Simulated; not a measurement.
```
! title: Simulated STM of Ag(100)-p(2x2)-Sn, hollow site
! method: plane-wave DFT, PBE, built-in PAW; Tersoff-Hamann images (and 3 further levels or steps)
! program: unnamed code
! settings of one run: cutoff 420 eV, 10×10×1 k-mesh, Fermi-Dirac occupations, smearing width 0.05 eV, surface Ag(100)-p(2x2)-Sn, hollow site, biases (-0.3, -1, -2, 0.3, 1, 2) V, heights (3.5) Å, PAW set soft 2
! cost: 6 runs, 8.4 min in all on 4 threads of Intel Xeon Platinum 8488C (Sapphire Rapids), shared host (the runs of this entry)
! notes: The program’s warnings: xc potential rough in thin density. The in-plane cell was held at the value typed in, not relaxed. Spin-orbit coupling is left out, which matters for the bands of elements this heavy.
! work function: 4.26 eV
! filled states, sample bias -0.3 V, setpoint the mean density at 3.5 Å: corrugation 1.8 Å, highest over Sn
! filled states, sample bias -1 V, setpoint the mean density at 3.5 Å: corrugation 1.5 Å, highest over Sn
! filled states, sample bias -2 V, setpoint the mean density at 3.5 Å: corrugation 1.5 Å, highest over Sn
! empty states, sample bias +0.3 V, setpoint the mean density at 3.5 Å: corrugation 2.0 Å, highest over Sn
! empty states, sample bias +1 V, setpoint the mean density at 3.5 Å: corrugation 1.8 Å, highest over Sn
! empty states, sample bias +2 V, setpoint the mean density at 3.5 Å: corrugation 1.8 Å, highest over Sn
CELL_PARAMETERS angstrom
5.78413 0.00000 0.00000
0.00000 5.78413 0.00000
0.00000 0.00000 25.18590
ATOMIC_POSITIONS crystal
Ag 0.25000 0.25000 0.33749
Ag 0.25000 0.75000 0.33749
Ag 0.75000 0.25000 0.33749
Ag 0.75000 0.75000 0.33749
Ag 0.00000 0.00000 0.41869
Ag 0.00000 0.50000 0.41869
Ag 0.50000 0.00000 0.41869
Ag 0.50000 0.50000 0.41869
Ag 0.25000 0.25000 0.50271
Ag 0.25000 0.75000 0.50242
Ag 0.75000 0.25000 0.50242
Ag 0.75000 0.75000 0.50238
Ag 0.99431 0.99431 0.58627
Ag 0.99431 0.50569 0.58627
Ag 0.50569 0.99431 0.58627
Ag 0.50569 0.50569 0.58627
Sn 0.25000 0.25000 0.65981
```

[Logs are printed without paths, hosts, clocks, repeated set-up lines and the standing remarks that a program may print on its own settings, such as how far it seeks lower states.]

[Hosts, paths, dates, database ids (printed as entryN), source tags and the programs' standing remarks are cut or masked in the printed files.]
